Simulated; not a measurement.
# Random alloy of the zinc-blende GaP-InP line, x = 0.625 (64 atoms): from LDA to hybrid functionals, part 2 of 2

Aim: see how levels and forces of random alloy of the zinc-blende GaP-InP line, x = 0.625 (64 atoms) change from semilocal to hybrid functionals, and at what cost.

Kohn-Sham DFT, PBE, PAW (set soft_2), plane waves.

The cell: 12 Ga, 32 P and 20 In. The host structure and its lattice constant were typed by rule, without a check against the phase diagram. The Brillouin zone is sampled at Γ only, in a cell whose shortest periodic width is 12 Å.

So far. Step 10 (A changed input): The change made on purpose: total_charge = -6. Step 11 (Changed: hamiltonian.xc = "pbesol"): Forces differ from the reference by 21 meV/Å r.m.s., 4.0 % of their size; the pressure by -2.7 GPa and the gap by -0.087 eV.

## Step 13: What the reference run shows

The comparisons rest on this run, so its electronic structure is set out here.

Length of the force by element:

```
element  coordination  atoms  mean length of the force (eV/Å)  spread  least   most
     Ga           all     12                            0.230  0.0988  0.104  0.462
     In           all     20                            0.375   0.196  0.113  0.897
      P           all     32                             1.13   0.422  0.193   2.08
```

Löwdin charges by element (they lack the spilled electrons, 0.022 e an atom on average):

```
element  coordination  atoms  mean charge (e)  spread   least     most
     Ga           all     12            0.108  0.0022   0.105    0.112
     In           all     20            0.322  0.0023   0.315    0.326
      P           all     32           -0.198  0.0549  -0.283  -0.0585
```

Charge against the make-up of the first shell:

```
In neighbours of P  atoms  mean charge (e)
                 0      1           -0.059
                 1      4           -0.116
                 2     10           -0.171
                 3     12           -0.224
                 4      5            -0.28
```

Density of states as counts of states in windows of 1 eV (from the Fermi level), total and the larger projections:

```
from (eV)  to (eV)  total   P p  In p  Ga p  In s   P s  Ga s
      -10       -9   18.0   0.0   3.4   1.8   0.0  11.9   0.0
       -9       -7    0.0   0.0   0.0   0.0   0.0   0.0   0.0
       -7       -6   25.5  11.5   1.1   0.6   6.0   0.2   5.9
       -6       -5   24.5  10.8   1.4   0.9   5.4   2.7   2.9
       -5       -4    0.1   0.0   0.0   0.0   0.0   0.0   0.0
       -4       -3   59.9  34.6  10.5   6.6   3.1   2.6   1.6
       -3       -2   12.0   8.3   2.1   1.6   0.0   0.0   0.0
       -2       -1   64.0  48.5   8.6   6.0   0.0   0.0   0.0
       -1        0    6.0   5.4   0.3   0.2   0.0   0.0   0.0
        0        1    6.6   0.7   0.6   0.4   1.2   1.9   1.5
        1        2   21.8   4.5   4.2   2.8   2.3   2.8   2.9
        2        3   40.5   9.3   7.6   5.5   6.6   5.3   2.4
        3        4   16.9   5.2   4.0   3.1   1.7   0.3   0.9
```

The curve was stored every 0.100 eV, coarse against its broadening of 0.08 eV, so these counts are rough.

Between -15 and -10 eV lie 366 more states.

The levels nearest the highest filled one (over half full), pooled over k-points and spins:

```
level less the highest filled one (eV)  occupation
                                -0.959           2
                                -0.943           2
                                -0.935           2
                               -0.0312           2
                               -0.0283           2
                                     0           2
                                 0.633           0
                                  1.20           0
                                  1.29           0
                                  1.33           0
                                  1.40           0
                                  1.71           0
```

Electrostatic potential energy in the ac plane at fractional y = 0.000, with atoms of Ga and In within 0.2 Å of it. With pseudopotentials it is smooth inside the atoms' cores, unlike the true potential.

Ten even steps from '0' (-35 eV) to '9' (11 eV), each cell a mean:
```
445899999999986444479999999999754
568999999999998655789999999999976
999999999999999999999999999999999
999999876789999999999998888999999
999998521258999999999975445799999
999996200027999999999864444689999
999997300037999999999864444699999
999998754578999999999987667899999
999999988899999999999999999999999
778999999999998777899999999999987
125899999999986211479999999999742
003799999999973000158999999998610
003799999999984100268999999999620
357899999999997544689999999999864
889999999999999988999999999999998
999999876789999999999998778999999
999998521258999999999974113789999
999996200026999999999840000489999
999997300037999999999851001589999
999998754578999999999985335799999
999999988899999999999998888999999
889999999999999888899999999999998
457899999999997544689999999999864
445899999999985444479999999999744
```
Columns run along a (11.6 Å; values clipped at the 3rd and 97th percentile), rows up along c (11.6 Å). Atoms in or near the plane, at fractional coordinates: Ga at (0.00, 0.00), In at (0.25, 0.25), In at (0.00, 0.50), In at (0.25, 0.75), Ga at (0.50, 0.00), In at (0.75, 0.25), In at (0.50, 0.50), Ga at (0.75, 0.75).

Valence density in the ac plane at fractional y = 0.000, with atoms of Ga and In within 0.2 Å of it. It is the smooth field of the valence electrons, not physical close to the nuclei.

Values in e/Å³, 13 rows by 16 columns, each cell a mean:
```
 6  0  0  0  0  0  0  3  6  0  0  0  0  0  0  3
 0  0  0  0  0  0  0  0  0  0  0  0  0  0  0  0
 0  0  0  3  4  0  0  0  0  0  0  3  5  0  0  0
 0  0  0  4  5  1  0  0  0  0  0  6 10  0  0  0
 0  0  0  0  0  0  0  0  0  0  0  0  0  0  0  0
 2  0  0  0  0  0  0  1  2  0  0  0  0  0  0  1
 7  1  0  0  0  0  0  5  7  1  0  0  0  0  0  5
 1  0  0  0  0  0  0  1  1  0  0  0  0  0  0  1
 0  0  0  1  1  0  0  0  0  0  0  1  1  0  0  0
 0  0  0  5  7  1  0  0  0  0  0  5  7  1  0  0
 0  0  0  1  2  0  0  0  0  0  0  1  2  0  0  0
 0  0  0  0  0  0  0  0  0  0  0  0  0  0  0  0
12  0  0  0  0  0  0  6 11  0  0  0  0  0  0  5
```
Columns run along a (11.6 Å), rows up along c (11.6 Å). Atoms in or near the plane, at fractional coordinates: Ga at (0.00, 0.00), In at (0.25, 0.25), In at (0.00, 0.50), In at (0.25, 0.75), Ga at (0.50, 0.00), In at (0.75, 0.25), In at (0.50, 0.50), Ga at (0.75, 0.75).

Mean Löwdin charges: Ga +0.11, In +0.32, P -0.20 e. Charges this small depend on the projection, at times even in sign. The charge on P changes by -0.055 e for each In neighbour that takes the place of another kind, on average. The largest share in the top eV of filled states is P p (83 % of the projected weight), and in the lowest eV of empty states P s (29 % of the projected weight).

## Step 14: Structure statistics

Bonds and neighbours are counted at the geometry of the runs.

Density 4.41 g/cm³, 24.28 Å³ an atom.

Pair distribution functions g(r), in bins of 0.2 Å:

```
r (Å)  total   P-P   P-In   P-Ga  In-In  In-Ga  Ga-Ga
 2.40   2.77  0.00   4.89   6.60   0.00   0.00   0.00
 2.60   3.40  0.00   7.40   5.80   0.00   0.00   0.00
 2.80   0.00  0.00   0.00   0.00   0.00   0.00   0.00
 3.00   0.00  0.00   0.00   0.00   0.00   0.00   0.00
 3.20   0.00  0.00   0.00   0.00   0.00   0.00   0.00
 3.40   0.00  0.00   0.00   0.00   0.00   0.00   0.00
 3.60   0.00  0.00   0.00   0.00   0.00   0.00   0.00
 3.80   0.00  0.00   0.00   0.00   0.00   0.00   0.00
 4.00   3.92  7.95   0.00   0.00   6.90   8.40   7.75
 4.20   3.00  5.90   0.00   0.00   7.10   5.15   6.55
 4.40   0.00  0.00   0.00   0.00   0.00   0.00   0.00
 4.60   0.00  0.00   0.00   0.00   0.00   0.00   0.00
 4.80   5.03  0.00  10.07  10.06   0.00   0.00   0.00
 5.00   0.00  0.00   0.00   0.00   0.00   0.00   0.00
 5.20   0.00  0.00   0.00   0.00   0.00   0.00   0.00
 5.40   0.00  0.00   0.00   0.00   0.00   0.00   0.00
 5.60   0.00  0.00   0.00   0.00   0.00   0.00   0.00
 5.80   1.73  3.46   0.00   0.00   3.32   3.69   3.08
 6.00   0.00  0.00   0.00   0.00   0.00   0.00   0.00
 6.20   1.00  0.00   2.02   2.00   0.00   0.00   0.00
 6.40   1.91  0.00   3.81   3.82   0.00   0.00   0.00
 6.60   0.00  0.00   0.00   0.00   0.00   0.00   0.00
 6.80   0.00  0.00   0.00   0.00   0.00   0.00   0.00
 7.00   2.88  5.65   0.00   0.00   5.65   6.30   5.15
 7.20   1.74  3.59   0.00   0.00   3.35   3.35   3.38
 7.40   0.49  0.00   1.03   0.90   0.00   0.00   0.00
 7.60   2.24  0.00   4.43   4.57   0.00   0.00   0.00
 7.80   0.00  0.00   0.00   0.00   0.00   0.00   0.00
```

Bonds by pair of elements; cutoffs follow the first minimum of g(r), held within bounds set by covalent radii, and pairs that aren't listed don't count as bonded:

```
pair A-B  cutoff (Å)  bonds  mean length (Å)  spread (Å)  shortest (Å)  B about A  A about B
    P-In        2.93     80             2.51       0.027          2.41        2.5          4
    P-Ga        2.98     48             2.51       0.026          2.44        1.5          4
```

How many atoms have how many bonded neighbours:

```
element  mean   4
     Ga     4  12
     In     4  20
      P     4  32
```

Rings of the network by King's shortest-path rule, up to 12 atoms, one path for each pair of neighbours; H, halogens, alkali and alkaline-earth atoms are left out, and the last column divides by all other atoms, bonded or not:

```
ring size (atoms)  rings  per network atom
                6    126              1.97
```

By these cutoffs all Ga atoms have 4, all In atoms have 4 and all P atoms have 4 bonded neighbours. All rings counted have 6 atoms.

Local excerpt of 17 atoms (numbers count through the whole input) about P24, which bears the longest force; x, y, z are measured from there.

```
atom      x      y      z  distance (Å)  bonds  Löwdin charge (e)     Fx     Fy  Fz (eV/Å)
 P24   0.00   0.00   0.00          0.00      4              -0.18   1.91   0.57       0.59
In23  -1.40  -1.39  -1.39          2.41      4               0.32  -0.52  -0.49      -0.54
 In5  -1.43   1.47   1.48          2.53      4               0.32  -0.09   0.11      -0.57
Ga33   1.47   1.48  -1.45          2.54      4               0.11   0.00  -0.03       0.13
Ga51   1.47  -1.47   1.48          2.55      4               0.11   0.18   0.41      -0.09
 P30   0.04  -2.86  -2.86          4.05      4              -0.22   0.47   0.71      -0.81
 P28  -2.87   0.03  -2.88          4.07      4              -0.22  -0.58   0.47       0.81
 P22   0.02  -2.86   2.90          4.07      4              -0.16   0.19   1.09       0.28
 P18  -2.87  -2.89   0.00          4.08      4              -0.17  -1.34   0.35      -0.05
 P20  -2.85   0.03   2.92          4.08      4              -0.17  -0.10  -1.60      -0.06
 P50   2.94  -2.86   0.02          4.10      4              -0.11   0.57   0.59       0.62
  P6   0.01   2.92   2.89          4.11      4              -0.28   0.33   0.23       0.35
 P60   2.92   0.04  -2.89          4.11      4              -0.06   0.03  -0.11       0.16
 P14   0.04   2.92  -2.90          4.12      4              -0.22   0.73  -0.48       0.77
  P2  -2.89   2.94  -0.04          4.12      4              -0.22  -0.29  -1.00      -0.36
 P34   2.94   2.92   0.03          4.14      4              -0.22  -0.96  -0.54      -1.06
 P52   2.97   0.04   2.90          4.15      4              -0.23  -1.14  -0.71      -0.60
```

The column of bonds counts only the pairs P-In within 2.93 Å, P-Ga within 2.98 Å; other neighbours, such as metal atoms beside each other in a compound, aren't counted, and periodic images can show an atom twice.

## Step 15: Outcome

| Item | Value |
| --- | --- |
| free energy per atom | -2836.6648 eV/atom |
| density | 4.407 g/cm³ |
| pressure | 0.964 GPa |
| r.m.s. force component | 0.5157 eV/Å |
| gap (highest filled to lowest empty level) | 0.6331 eV |
| wall time of the 10 DFT runs | 23 min |

In order of size, the gap is 0.411 eV (LDA), 0.546 eV (PBEsol), 0.633 eV (PBE), 1.06 eV (r2SCAN), 1.48 eV (HSE06), 1.72 eV (B3LYP) and 2.15 eV (PBE0). Among the changes of functional, dispersion, potentials or spin set against this reference that can be judged, functional LDA moves the forces most, by 39 meV/Å r.m.s. (7.5 %). Left aside here: functional HSE06, support functions (17 meV/Å) and hamiltonian.xc = "pbesol" (21 meV/Å). The gap changes by +0.85 eV with HSE06.

The highest filled and lowest empty levels differ by 0.633 eV at Γ alone; the mesh holds the band edges only if they fold onto it, so the gap at this level can be narrower or closed, while semilocal functionals tend to narrow gaps against experiment. By these cutoffs all Ga atoms have 4, all In atoms have 4 and all P atoms have 4 bonded neighbours.

What to keep in mind: The geometry was built by rule, was displaced at random and isn't relaxed at this level: its force components are 0.52 eV/Å r.m.s.

Wall times in the study that this comes from, which may hold more runs than are used here (In5Ga3P8, 64 atoms, k-mesh 1×1×1), all on 8 threads of Arm Neoverse V2, shared host:

| run | level | charge | cutoff | runs | wall time |
| --- | --- | --- | --- | --- | --- |
| SCF and DOS | PBE | 0 | 420 eV | 1 | 14 s |
| SCF and DOS | HSE06 | 0 | 420 eV | 1 | 3.6 min |
| SCF and DOS | r2SCAN | 0 | 500 eV | 1 | 35 s |
| SCF and DOS | LDA | 0 | 420 eV | 1 | 13 s |
| SCF and DOS | HSE06, medium-accuracy support functions | 0 | 420 eV | 1 | 11 min |
| SCF and DOS | PBE0 | 0 | 420 eV | 1 | 3.8 min |
| SCF and DOS | PBEsol | 0 | 420 eV | 2 | 12 to 13 s each |
| SCF and DOS | B3LYP | 0 | 420 eV | 1 | 3.4 min |
| SCF (altered settings) | PBE | -6 | 420 eV | 1 | 10 s |

[Logs are printed without paths, hosts, clocks, repeated set-up lines and the standing remarks that a program may print on its own settings, such as how far it seeks lower states.]

[Hosts, paths, dates, database ids (printed as entryN), source tags and the programs' standing remarks are cut or masked in the printed files.]
